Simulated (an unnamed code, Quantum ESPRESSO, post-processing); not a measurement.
# hBN, 2 layers, AB stacking against a metal electrode, part 3 of 5

Aim: potential against charge for hBN, 2 layers, AB stacking facing a metal electrode, and the capacitance that follows.

Quantum ESPRESSO 7.5; plane-wave DFT, PBE, GBRV ultrasoft pseudopotentials; geometry by the unnamed code with PAW datasets.

So far: Set-up; Relaxation with the unnamed code; SCF with pw.x: charge -0.0164 e a cell; Ground state: charge -0.0082 e a cell.

## (5) Self-consistent run

q2.in

```
&control
  prefix = 'q2'
  outdir = './out'
  pseudo_dir = './pseudo'
  calculation = 'scf'
  tprnfor = .true.
/
&system
  ibrav = 0
  nat = 4
  ntyp = 2
  ecutwfc = 40
  ecutrho = 200
  occupations = 'smearing'
  smearing = 'fd'
  degauss = 0.004
  assume_isolated = 'esm'
  esm_bc = 'bc3'
  tot_charge = 0.0
/
&electrons
  conv_thr = 1e-08
  mixing_beta = 0.4
  electron_maxstep = 120
  mixing_mode = 'local-TF'
  startingpot = 'file'
/
ATOMIC_SPECIES
  N   14.0070  n_pbe_v1.2.uspp.F.UPF
  B   10.8100  b_pbe_v1.4.uspp.F.UPF
CELL_PARAMETERS angstrom
  2.50756605544801 -0.00000000000000 -0.00000000000000
  -1.25378302772401 2.17161590568552 0.00000000000000
  -0.00000000000000 0.00000000000000 19.30000000000000
ATOMIC_POSITIONS crystal
  N   0.666666666667 0.333333333333 0.016913372972
  B   0.333333333333 0.666666666667 0.016977086828
  N   0.000000000000 -0.000000000000 0.190340513039
  B   0.666666666667 0.333333333333 0.190231777340
K_POINTS automatic
  36 36 1 0 0 0
```

Launch:

```sh
cp -r out/q1.save out/q2.save
OMP_NUM_THREADS=1 mpirun -n 4 pw.x -nk 4 -in q2.in > q2.out
```

What it wrote:

```text
[banner, memory and clock lines left out]
Program PWSCF v.7.5 starts
[...]
Message from routine setup:
[...]
number of electrons       =        16.00
     number of Kohn-Sham states=           12
     kinetic-energy cutoff     =      40.0000  Ry
     charge density cutoff     =     200.0000  Ry
[...]
number of k points=   127  Fermi-Dirac smearing, width (Ry)=  0.0040
[...]
Dense  grid:    34041 G-vectors     FFT dimensions: (  24,  24, 180)
[...]
The initial density is read from file :
[...]
negative rho (up, down):  7.306E-05 0.000E+00
     Starting wfcs are   16 randomized atomic wfcs
[...]
negative rho (up, down):  6.382E-05 0.000E+00
[...]
estimated scf accuracy    <       0.00080203 Ry
[...]
negative rho (up, down):  5.127E-05 0.000E+00
[...]
estimated scf accuracy    <       0.00061497 Ry
[...]
negative rho (up, down):  4.599E-05 0.000E+00
[...]
estimated scf accuracy    <       0.00013923 Ry
[...]
negative rho (up, down):  3.206E-05 0.000E+00
[...]
estimated scf accuracy    <       0.00010956 Ry
[...]
negative rho (up, down):  3.632E-05 0.000E+00
[...]
estimated scf accuracy    <       0.00009426 Ry
[...]
negative rho (up, down):  1.045E-04 0.000E+00
[...]
estimated scf accuracy    <       0.00002167 Ry
[...]
negative rho (up, down):  3.135E-04 0.000E+00
[...]
estimated scf accuracy    <       0.00001381 Ry
[...]
negative rho (up, down):  3.573E-04 0.000E+00
[...]
estimated scf accuracy    <       0.00000802 Ry
[...]
negative rho (up, down):  4.423E-04 0.000E+00
[...]
estimated scf accuracy    <       0.00000508 Ry
[...]
negative rho (up, down):  4.419E-04 0.000E+00
[...]
estimated scf accuracy    <       0.00000244 Ry
[...]
negative rho (up, down):  2.552E-04 0.000E+00
[...]
estimated scf accuracy    <       0.00000218 Ry
[...]
negative rho (up, down):  2.783E-04 0.000E+00
[...]
estimated scf accuracy    <       0.00000044 Ry
[...]
negative rho (up, down):  2.629E-04 0.000E+00
[...]
estimated scf accuracy    <       0.00000067 Ry
[...]
negative rho (up, down):  2.554E-04 0.000E+00
[...]
estimated scf accuracy    <       0.00000010 Ry
[...]
negative rho (up, down):  2.535E-04 0.000E+00
[...]
estimated scf accuracy    <       0.00000013 Ry
[...]
negative rho (up, down):  2.498E-04 0.000E+00
[...]
estimated scf accuracy    <       0.00000002 Ry
[...]
negative rho (up, down):  2.494E-04 0.000E+00
[...]
the Fermi energy is    -4.5509 ev
!    total energy              =     -53.44240984 Ry
     estimated scf accuracy    <          7.9E-09 Ry
     smearing contrib. (-TS)   =      -0.00000000 Ry
     internal energy E=F+TS    =     -53.44240984 Ry
[...]
one-electron contribution =   -4177.34425971 Ry
     hartree contribution      =    2090.75180920 Ry
     xc contribution           =     -16.94710656 Ry
     ewald contribution        =    2050.09714723 Ry
     convergence has been achieved in  17 iterations
     negative rho (up, down):  2.494E-04 0.000E+00
[...]
Total force =     0.003623     Total SCF correction =     0.000148
[...]
```

This step gave:

| Property | Result |
| --- | --- |
| Fermi energy | -4.551 eV |
| vacuum line at the lower end of the cell, over the Fermi level | 4.438 eV |
| slope of the potential above | 1.49e-5 eV/Å |
| vacuum line at the upper end of the cell, over the Fermi level | 4.551 eV |

The run needed 17 iterations to bring the estimated error under 1e-08 Ry.

## (6) Self-consistent run: charge 0.0082 e

q3.in, as its differences from the input of step 5:

```diff
@@ -1,3 +1,3 @@
 &control
-  prefix = 'q2'
+  prefix = 'q3'
   outdir = './out'
@@ -18,3 +18,3 @@
   esm_bc = 'bc3'
-  tot_charge = 0.0
+  tot_charge = 0.0082
 /
```

Launch:

```sh
cp -r out/q2.save out/q3.save
OMP_NUM_THREADS=1 mpirun -n 4 pw.x -nk 4 -in q3.in > q3.out
```

What it wrote:

```text
[banner, memory and clock lines left out]
Program PWSCF v.7.5 starts
[...]
Message from routine setup:
[...]
number of electrons       =        15.99
     number of Kohn-Sham states=           12
     kinetic-energy cutoff     =      40.0000  Ry
     charge density cutoff     =     200.0000  Ry
[...]
number of k points=   127  Fermi-Dirac smearing, width (Ry)=  0.0040
[...]
Dense  grid:    34041 G-vectors     FFT dimensions: (  24,  24, 180)
[...]
The initial density is read from file :
[...]
negative rho (up, down):  2.493E-04 0.000E+00
     Starting wfcs are   16 randomized atomic wfcs
[...]
negative rho (up, down):  2.139E-04 0.000E+00
[...]
estimated scf accuracy    <       0.00073080 Ry
[...]
negative rho (up, down):  1.521E-04 0.000E+00
[...]
estimated scf accuracy    <       0.00056791 Ry
[...]
negative rho (up, down):  1.468E-04 0.000E+00
[...]
estimated scf accuracy    <       0.00016286 Ry
[...]
negative rho (up, down):  1.329E-04 0.000E+00
[...]
estimated scf accuracy    <       0.00013144 Ry
[...]
negative rho (up, down):  1.020E-04 0.000E+00
[...]
estimated scf accuracy    <       0.00010750 Ry
[...]
negative rho (up, down):  1.906E-04 0.000E+00
[...]
estimated scf accuracy    <       0.00002892 Ry
[...]
negative rho (up, down):  3.319E-04 0.000E+00
[...]
estimated scf accuracy    <       0.00000648 Ry
[...]
negative rho (up, down):  2.472E-04 0.000E+00
[...]
estimated scf accuracy    <       0.00000412 Ry
[...]
negative rho (up, down):  2.940E-04 0.000E+00
[...]
estimated scf accuracy    <       0.00000251 Ry
[...]
negative rho (up, down):  2.919E-04 0.000E+00
[...]
estimated scf accuracy    <       0.00000101 Ry
[...]
negative rho (up, down):  2.813E-04 0.000E+00
[...]
estimated scf accuracy    <       0.00000092 Ry
[...]
negative rho (up, down):  2.835E-04 0.000E+00
[...]
estimated scf accuracy    <       0.00000029 Ry
[...]
negative rho (up, down):  2.618E-04 0.000E+00
[...]
estimated scf accuracy    <       0.00000009 Ry
[...]
negative rho (up, down):  2.595E-04 0.000E+00
[...]
estimated scf accuracy    <       0.00000003 Ry
[...]
negative rho (up, down):  2.522E-04 0.000E+00
[...]
the Fermi energy is    -7.1441 ev
!    total energy              =     -53.43854509 Ry
     estimated scf accuracy    <          3.4E-09 Ry
     smearing contrib. (-TS)   =      -0.00010383 Ry
     internal energy E=F+TS    =     -53.43844126 Ry
[...]
one-electron contribution =   -4175.73853540 Ry
     hartree contribution      =    2089.14435433 Ry
     xc contribution           =     -16.94140741 Ry
     ewald contribution        =    2050.09714723 Ry
     convergence has been achieved in  15 iterations
     negative rho (up, down):  2.522E-04 0.000E+00
[...]
Total force =     0.004540     Total SCF correction =     0.000139
[...]
```

Read from the output:

| Property | Result |
| --- | --- |
| Fermi energy | -7.144 eV |
| vacuum line at the lower end of the cell, over the Fermi level | 5.641 eV |
| slope of the potential above | 0.2728 eV/Å |
| vacuum line at the upper end of the cell, over the Fermi level | 7.144 eV |

The electrode's potential over the Fermi level goes from 4.551 to 7.144 eV, the far face's from 4.438 to 5.641 eV. The neutral sheet has a gap, in which the smearing places the Fermi level.

## (7) Ground state: charge 0.0164 e

q4.in, as its differences from the input of step 6:

```diff
@@ -1,3 +1,3 @@
 &control
-  prefix = 'q3'
+  prefix = 'q4'
   outdir = './out'
@@ -18,3 +18,3 @@
   esm_bc = 'bc3'
-  tot_charge = 0.0082
+  tot_charge = 0.0164
 /
```

Launch:

```sh
cp -r out/q3.save out/q4.save
OMP_NUM_THREADS=1 mpirun -n 4 pw.x -nk 4 -in q4.in > q4.out
```

What it wrote:

```text
[banner, memory and clock lines left out]
Program PWSCF v.7.5 starts
[...]
Message from routine setup:
[...]
number of electrons       =        15.98
     number of Kohn-Sham states=           12
     kinetic-energy cutoff     =      40.0000  Ry
     charge density cutoff     =     200.0000  Ry
[...]
number of k points=   127  Fermi-Dirac smearing, width (Ry)=  0.0040
[...]
Dense  grid:    34041 G-vectors     FFT dimensions: (  24,  24, 180)
[...]
The initial density is read from file :
[...]
negative rho (up, down):  2.521E-04 0.000E+00
     Starting wfcs are   16 randomized atomic wfcs
[...]
negative rho (up, down):  2.196E-04 0.000E+00
[...]
estimated scf accuracy    <       0.00078239 Ry
[...]
negative rho (up, down):  1.747E-04 0.000E+00
[...]
estimated scf accuracy    <       0.00060769 Ry
[...]
negative rho (up, down):  1.592E-04 0.000E+00
[...]
estimated scf accuracy    <       0.00018841 Ry
[...]
negative rho (up, down):  1.232E-04 0.000E+00
[...]
estimated scf accuracy    <       0.00014462 Ry
[...]
negative rho (up, down):  9.487E-05 0.000E+00
[...]
estimated scf accuracy    <       0.00010819 Ry
[...]
negative rho (up, down):  1.886E-04 0.000E+00
[...]
estimated scf accuracy    <       0.00003250 Ry
[...]
negative rho (up, down):  3.123E-04 0.000E+00
[...]
estimated scf accuracy    <       0.00001521 Ry
[...]
negative rho (up, down):  2.157E-04 0.000E+00
[...]
estimated scf accuracy    <       0.00000595 Ry
[...]
negative rho (up, down):  2.749E-04 0.000E+00
[...]
estimated scf accuracy    <       0.00000371 Ry
[...]
negative rho (up, down):  2.848E-04 0.000E+00
[...]
estimated scf accuracy    <       0.00000100 Ry
[...]
negative rho (up, down):  2.842E-04 0.000E+00
[...]
estimated scf accuracy    <       0.00000048 Ry
[...]
negative rho (up, down):  2.717E-04 0.000E+00
[...]
estimated scf accuracy    <       0.00000017 Ry
[...]
negative rho (up, down):  2.728E-04 0.000E+00
[...]
estimated scf accuracy    <       0.00000006 Ry
[...]
negative rho (up, down):  2.603E-04 0.000E+00
[...]
estimated scf accuracy    <       0.00000003 Ry
[...]
negative rho (up, down):  2.569E-04 0.000E+00
[...]
estimated scf accuracy    <       0.00000004 Ry
[...]
negative rho (up, down):  2.550E-04 0.000E+00
[...]
estimated scf accuracy    <       0.00000002 Ry
[...]
negative rho (up, down):  2.547E-04 0.000E+00
[...]
the Fermi energy is    -8.5407 ev
!    total energy              =     -53.43381707 Ry
     estimated scf accuracy    <          2.7E-09 Ry
     smearing contrib. (-TS)   =      -0.00015942 Ry
     internal energy E=F+TS    =     -53.43365765 Ry
[...]
one-electron contribution =   -4174.13722239 Ry
     hartree contribution      =    2087.54206278 Ry
     xc contribution           =     -16.93564526 Ry
     ewald contribution        =    2050.09714723 Ry
     convergence has been achieved in  17 iterations
     negative rho (up, down):  2.547E-04 0.000E+00
[...]
Total force =     0.006057     Total SCF correction =     0.000066
[...]
```

This step gave:

| Quantity | Value |
| --- | --- |
| Fermi energy | -8.541 eV |
| vacuum line at the lower end of the cell, over the Fermi level | 5.659 eV |
| slope of the potential above | 0.5456 eV/Å |
| vacuum line at the upper end of the cell, over the Fermi level | 8.541 eV |

The electrode's potential over the Fermi level goes from 7.144 to 8.541 eV, the far face's from 5.641 to 5.659 eV.

## (8) SCF with pw.x: charge 0.0328 e

q5.in, as its differences from the input of step 7:

```diff
@@ -1,3 +1,3 @@
 &control
-  prefix = 'q4'
+  prefix = 'q5'
   outdir = './out'
@@ -18,3 +18,3 @@
   esm_bc = 'bc3'
-  tot_charge = 0.0164
+  tot_charge = 0.0328
 /
```

Launch:

```sh
cp -r out/q4.save out/q5.save
OMP_NUM_THREADS=1 mpirun -n 4 pw.x -nk 4 -in q5.in > q5.out
```

What it wrote:

```text
[banner, memory and clock lines left out]
Program PWSCF v.7.5 starts
[...]
Message from routine setup:
[...]
number of electrons       =        15.97
     number of Kohn-Sham states=           12
     kinetic-energy cutoff     =      40.0000  Ry
     charge density cutoff     =     200.0000  Ry
[...]
number of k points=   127  Fermi-Dirac smearing, width (Ry)=  0.0040
[...]
Dense  grid:    34041 G-vectors     FFT dimensions: (  24,  24, 180)
[...]
The initial density is read from file :
[...]
negative rho (up, down):  2.544E-04 0.000E+00
     Starting wfcs are   16 randomized atomic wfcs
[...]
negative rho (up, down):  1.925E-04 0.000E+00
[...]
estimated scf accuracy    <       0.00307586 Ry
[...]
negative rho (up, down):  1.873E-04 0.000E+00
[...]
estimated scf accuracy    <       0.00238884 Ry
[...]
negative rho (up, down):  1.948E-04 0.000E+00
[...]
estimated scf accuracy    <       0.00074416 Ry
[...]
negative rho (up, down):  1.632E-04 0.000E+00
[...]
estimated scf accuracy    <       0.00047840 Ry
[...]
negative rho (up, down):  7.737E-05 0.000E+00
[...]
estimated scf accuracy    <       0.00023485 Ry
[...]
negative rho (up, down):  1.363E-04 0.000E+00
[...]
estimated scf accuracy    <       0.00018781 Ry
[...]
negative rho (up, down):  4.045E-04 0.000E+00
[...]
estimated scf accuracy    <       0.00004755 Ry
[...]
negative rho (up, down):  2.796E-04 0.000E+00
[...]
estimated scf accuracy    <       0.00003412 Ry
[...]
negative rho (up, down):  2.808E-04 0.000E+00
[...]
estimated scf accuracy    <       0.00000182 Ry
[...]
negative rho (up, down):  2.782E-04 0.000E+00
[...]
estimated scf accuracy    <       0.00000439 Ry
[...]
negative rho (up, down):  2.796E-04 0.000E+00
[...]
estimated scf accuracy    <       0.00000195 Ry
[...]
negative rho (up, down):  2.786E-04 0.000E+00
[...]
estimated scf accuracy    <       0.00000085 Ry
[...]
negative rho (up, down):  2.728E-04 0.000E+00
[...]
estimated scf accuracy    <       0.00000043 Ry
[...]
negative rho (up, down):  2.718E-04 0.000E+00
[...]
estimated scf accuracy    <       0.00000003 Ry
[...]
negative rho (up, down):  2.687E-04 0.000E+00
[...]
estimated scf accuracy    <       0.00000003 Ry
[...]
negative rho (up, down):  2.594E-04 0.000E+00
[...]
the Fermi energy is   -11.3059 ev
!    total energy              =     -53.42185382 Ry
     estimated scf accuracy    <          8.1E-09 Ry
     smearing contrib. (-TS)   =      -0.00022508 Ry
     internal energy E=F+TS    =     -53.42162874 Ry
[...]
one-electron contribution =   -4170.92637651 Ry
     hartree contribution      =    2084.33155458 Ry
     xc contribution           =     -16.92395404 Ry
     ewald contribution        =    2050.09714723 Ry
     convergence has been achieved in  16 iterations
     negative rho (up, down):  2.594E-04 0.000E+00
[...]
Total force =     0.009665     Total SCF correction =     0.000176
[...]
```

Numbers from this step:

```
Fermi energy                                                   : -11.31 eV
vacuum line at the lower end of the cell, over the Fermi level : 5.667 eV
slope of the potential above                                   : 1.091 eV/Å
vacuum line at the upper end of the cell, over the Fermi level : 11.31 eV
```

The electrode's potential over the Fermi level goes from 8.541 to 11.306 eV, the far face's from 5.659 to 5.667 eV.

Gauss's law asks for a slope of 180.95 q/A = 1.090 eV/Å in the gap; the run gives 1.091.

Each curve counts from the Fermi level of its own run.

The runs together. Table of potential energy by z:

```tsv
z (Å)	potential at 0 e (eV)	potential at 0.0082 e (eV)	potential at 0.0164 e (eV)	potential at 0.0328 e (eV)
-9	4.44	5.64	5.66	5.67
-8	4.44	5.64	5.66	5.67
-7	4.44	5.64	5.66	5.67
-6	4.44	5.64	5.66	5.67
-5	4.44	5.64	5.66	5.67
-4	4.44	5.64	5.66	5.67
-3	4.44	5.64	5.66	5.67
-2	4.41	5.62	5.63	5.64
-1	3.70	4.90	4.92	4.93
0	-16.2	-15.0	-15.0	-15.0
1	-2.39	-1.18	-1.16	-1.15
2	4.01	5.24	5.27	5.29
3	-2.21	-0.978	-0.941	-0.910
4	-16.1	-14.9	-14.8	-14.7
5	3.82	5.18	5.34	5.62
6	4.53	6.13	6.54	7.32
7	4.55	6.42	7.10	8.42
8	4.55	6.70	7.64	9.51
9	4.55	6.97	8.18	10.6
```

## (9) Potential against charge, and the capacitance

Table of electrode's potential less the Fermi level by charge of the slab:

```tsv
charge of the slab (1e13 e/cm²)	electrode's potential less the Fermi level (eV)
0.00	4.55
1.51	7.14
3.01	8.54
6.02	11.3
```

Slopes between neighbouring charges; a slope that includes zero charge spans the gap. Differential capacitance against charge of the slab:

```tsv
charge of the slab (1e13 e/cm²)	differential capacitance (μF/cm²)
0.75	0.930
2.26	1.73
4.52	1.74
```

[end of part 3 of 5]

[Logs are printed without paths, hosts, clocks, repeated set-up lines and the standing remarks that a program may print on its own settings, such as how far it seeks lower states.]

[Hosts, paths, dates, database ids (printed as entryN), source tags and the programs' standing remarks are cut or masked in the printed files.]

[Maps of the electrostatic potential energy from the unnamed code leave out the sawtooth potential of an applied field or a dipole correction, so their vacuum need not be flat; planar profiles and work functions include it.]
